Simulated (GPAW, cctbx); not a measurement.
# Bonding in ZrIr3 as X-rays see it

Question: by how much does bonding change the X-ray structure factors of ZrIr3, how firmly does DFT give the change, and what does a routine refinement make of it?

The structure was built from the Cu3Au structure type, with a starting volume within about 10 % of a database entry's, and then relaxed; it need not be the stable form. All numbers below are calculated.

### 1. Find the equilibrium geometry

The density hangs on the geometry, so cell and atoms are relaxed first, with the symmetry held. The cutoff is set higher than for the density because stress converges slowly with plane waves.

Settings: GPAW 26.7.0, PBE, 570 eV, 5×5×5 k-points, Fermi–Dirac width 0.1 eV, BFGS to 0.03 eV/Å.

```text
cell
1.0
     3.872052031    0.000000000    0.000000000
     0.000000000    3.872052031    0.000000000
     0.000000000    0.000000000    3.872052031
Zr Ir
1 3
Direct
0.000000000 0.000000000 0.000000000
0.000000000 0.500000000 0.500000000
0.500000000 0.000000000 0.500000000
0.500000000 0.500000000 0.000000000
```

```console
$ OMP_NUM_THREADS=1 mpirun -n 4 gpaw python run.py > gpaw.log
```

```text
BFGS:    0      -38.281594        2.201489
BFGS:    1      -38.456527        1.465796
BFGS:    2      -38.608664        0.130117
BFGS:    3      -38.610484        0.009088
cell  3.9703 3.9703 3.9703  90.00 90.00 90.00
volume 62.584 A^3, largest force 0.000 eV/A, largest stress 0.09 GPa
```

After 3 steps the volume has changed by +7.8 % and the energy by -0.329 eV; the largest stress left is 0.09 GPa. It took 50 s on 4 cores of Arm Neoverse N1 (shared host), peak memory 0.74 GiB.

Relaxed structure: Pm-3m (no. 221), a = 3.9703 Å, b = 3.9703 Å, c = 3.9703 Å, α = 90.00°, β = 90.00°, γ = 90.00°.

```csv
atom,mult.,x,y,z
Ir1,3,0,1/2,1/2
Zr1,1,0,0,0
```

### 2. Density and charge transfer

X-rays see the whole electron density, so the PAW density is rebuilt with its core regions. Subtracting spherical free atoms from the same code cancels the cores and leaves the deformation density Δρ, the part due to bonding.

Settings: PBE, 450 eV, 6×6×6 k-points, Fermi–Dirac width 0.1 eV; primitive cell of 4 atoms.

```console
$ OMP_NUM_THREADS=1 mpirun -n 4 gpaw python run.py > gpaw.log
```

```text
|iter:   1|       0s |  -38.830867 | +0.30 |       |
|iter:   2|       1s |  -38.755224 | -1.83 | -1.36 |
|iter:   3|       2s |  -38.443294 | -1.45 | -1.40 |
...
|iter:   9|       7s |  -38.449666c| -6.26 | -4.66c|
|iter:  10|       8s |  -38.449667c| -7.34 | -5.36c|
|iter:  11|       8s |  -38.449667c| -7.64c| -5.75c|
```

```text
grid (40, 40, 40)  electrons 271.000  moved by bonding 0.993 e
deformation density beyond 0.5 A of the nuclei: max 0.281, min -0.209 e/A^3
atom        x       y       z   Voronoi charge  moment
Ir1    0.0000  0.5000  0.5000     -0.055       0.00
Ir2    0.5000  0.0000  0.5000     -0.055       0.00
Ir3    0.5000  0.5000  0.0000     -0.055       0.00
Zr4    0.0000  0.0000  0.0000      0.164       0.00
mean inner potential of superposed free atoms 35.333 V
total magnetic moment 0.000 muB
```

Deformation density in a plane through the shortest contact of the Ir atom at the origin, in 0.01 e/Å³ (clipped at ±99); x from -1.6 to 4.4 Å, y from 2.4 down to -2.4 Å:

```text
  2   2  -4  -3 -14  29  -1   1   1  -1  29 -14  -3  -4   2   2
  2   2   0  -4 -12  -1  -2   0   0  -2  -1 -12  -4   0   2   2
  1   1   2   2   1   1   0  -1  -1   0   1   1   2   2   1   1
  1   1   2   2   1   1   0  -1  -1   0   1   1   2   2   1   1
  2   2   0  -4 -12  -1  -2   0   0  -2  -1 -12  -4   0   2   2
  2   2  -4  -3   .  29  -1   1   1  -1  29   .  -3  -4   2   2
  1   1 -12   .   .   . -12   1   1 -12   .   .   . -12   1   1
  1   1  -1  30   .  -2  -4   2   2  -4  -2   .  30  -1   1   1
  0   0  -2  -1 -12  -4   0   2   2   0  -4 -12  -1  -2   0   0
 -1  -1   0   1   1   2   2   1   1   2   2   1   1   0  -1  -1
 -1  -1   0   1   1   2   2   1   1   2   2   1   1   0  -1  -1
  0   0  -2  -1 -12  -4   0   2   2   0  -4 -12  -1  -2   0   0
  1   1  -1  29 -14  -2  -4   2   2  -4  -2 -14  29  -1   1   1
```

Atoms in or within 0.15 Å of the plane: Ir (0.0, 0.0), Ir (2.8, 0.0) Å. Dots mark points within about 0.45 Å of a nucleus; large values next to them are atomic features.

Ir gains most (-0.06 e) and Zr loses most (+0.16 e), as electronegativity suggests. Along the shortest contact from the Ir atom at the map's origin, Ir–Ir at 2.81 Å, Δρ is +0.03 e/Å³ at the midpoint: little piles up between the atoms. At the midpoints of other shortest contacts it is +0.03 (Ir–Zr, 2.81 Å) e/Å³. Point values carry grid noise of about 0.01 e/Å³. The run needed 11 iterations, 20 s.

### 3. From the density to structure factors

The Fourier components of Δρ, added to those of the free atoms, give the static X-ray structure factors; the Mott–Bethe relation turns them into the Fourier components V of the potential that fast electrons feel.

```text
static structure factors of the conventional cell: F in electrons, V (Mott-Bethe) in volts
   h  k  l      d  |F| table  |F| free   |F| DFT   change   |V| free  |V| DFT  change %
   0  1  0  3.9703    35.998    35.960    35.942   -0.018     1.201    1.221      1.7
   0  1  1  2.8074    34.526    34.479    34.597    0.117     1.455    1.387     -4.7
   1  1  1  2.2923   221.928   221.664   221.370   -0.294    18.985   19.099      0.6
   0  2  0  1.9852   212.811   212.547   212.191   -0.356    16.870   16.973      0.6
   0  2  1  1.7756    31.226    31.166    31.200    0.034     1.347    1.339     -0.6
   1  2  1  1.6209    30.409    30.338    30.198   -0.140     1.282    1.309      2.1
   0  2  2  1.4037   187.019   186.920   186.952    0.032    12.133   12.129     -0.0
   1  2  2  1.3234    28.346    28.264    28.152   -0.112     1.121    1.135      1.3
   0  3  0  1.3234    28.346    28.264    28.075   -0.189     1.121    1.145      2.2
   0  3  1  1.2555    27.744    27.667    27.701    0.034     1.078    1.074     -0.4
   1  3  1  1.1971   173.743   173.678   173.762    0.084    10.214   10.205     -0.1
   2  2  2  1.1461   170.006   169.940   170.009    0.069     9.722    9.716     -0.1
   0  3  2  1.1012    26.119    26.068    26.087    0.018     0.971    0.969     -0.2
   1  3  2  1.0611    25.630    25.590    25.657    0.067     0.941    0.935     -0.6
```

The largest X-ray change is -0.36 e on 020, 0.2 % of |F|. For electrons V goes as (Z − F)/g², so a change of F counts against Z − F, which is small at low angle and wherever the atoms' terms cancel: |V| of 011 moves by -4.7 % (1.46 to 1.39 V) against +0.3 % in |F|. The tabulated Hartree–Fock atoms differ from the free DFT atoms by up to 0.26 e, so the choice of reference atom matters too.

### 4. Which functional?

The same geometry is run with other functionals, to see whether the bonding signal is larger than the spread between approximations. Free atoms are LDA for LDA and PBE otherwise. Any other changed setting is in the row's label.

```csv
run,ΔF 020 (e),ΔF 111 (e),ΔF 030 (e),q(Ir) (e),moved (e),time
PBE,-0.356,-0.294,-0.189,-0.055,0.993,20 s
LDA,-0.361,-0.286,-0.185,-0.056,0.958,17 s
revPBE,-0.348,-0.288,-0.189,-0.056,0.998,18 s
```

At the base's settings ΔF(020) spans -0.361 to -0.348 e, a spread of 4 % of the PBE value; over the three listed reflections the spread is at most 4 %, so sign and size hold across the functionals. Times are from shared hosts.

### 5. What a spherical-atom refinement makes of it

Routine crystallography fits spherical atoms. To see the bias, intensities are simulated from tabulated atoms plus the DFT change ΔF, so that bonding alone can misfit (2102 reflections of the full sphere, merged to the counts below, to 0.5 Å, 0.5 % proportional noise plus counting noise, assumed isotropic U as listed, Δρ smeared by the mean U) and refined with cctbx over different ranges.

```
                    range  data      R1  GooF  U Ir1 (true 0.0038)  U Zr1 (true 0.0049)  largest shift (Å)  Δρ max, min (e/Å³)
                 all data    78  0.0022  1.14               0.0038               0.0049             0.0000         0.36, -0.34
 low resolution, d > 0.84    23  0.0020  1.32               0.0038               0.0049             0.0000         0.16, -0.13
     high order, d < 0.75    48  0.0024  1.08               0.0038               0.0049             0.0000         0.28, -0.39
occupancies free, d > 0.7    34  0.0020  1.30               0.0038               0.0048             0.0000         0.24, -0.16
```

With all data GooF is 1.14, diluted by the many high-angle data; the misfit shows at low resolution; the top residual peak, near noise level, lies 0.67 Å from Ir and 2.14 Å from Zr. No U is off by more than 3 s.u. at low resolution. Symmetry fixes every coordinate, so the shifts are zero by construction. With Ir1 held at 1 and the scale free, the other occupancies refine to Zr1 0.999(0.002), within three s.u. of full.

### 6. Answer

Bonding moves 0.99 e in the primitive cell of ZrIr3 and changes the structure factors of the conventional cell in the table above by at most 0.36 e (020, 0.2 %), and among reflections above 2 % of the strongest by up to 0.7 % (030). The shortest bond, Ir–Ir, has Δρ = +0.03 e/Å³ at its midpoint. At the base's settings ΔF(020) spans -0.361 to -0.348 e, a spread of 4 % of the PBE value; over the three listed reflections the spread is at most 4 %, so sign and size hold across the functionals. With all data GooF is 1.14, diluted by the many high-angle data. Limits: static density, frozen cores, no spin–orbit coupling.

[Outputs are excerpts: Python notices, other lines and further rows are left out; steps that failed or that the build refused (PBEsol, TPSS) are not shown.]

[Logs are printed without paths, hosts, clocks, repeated set-up lines and the standing remarks that a program may print on its own settings, such as how far it seeks lower states.]
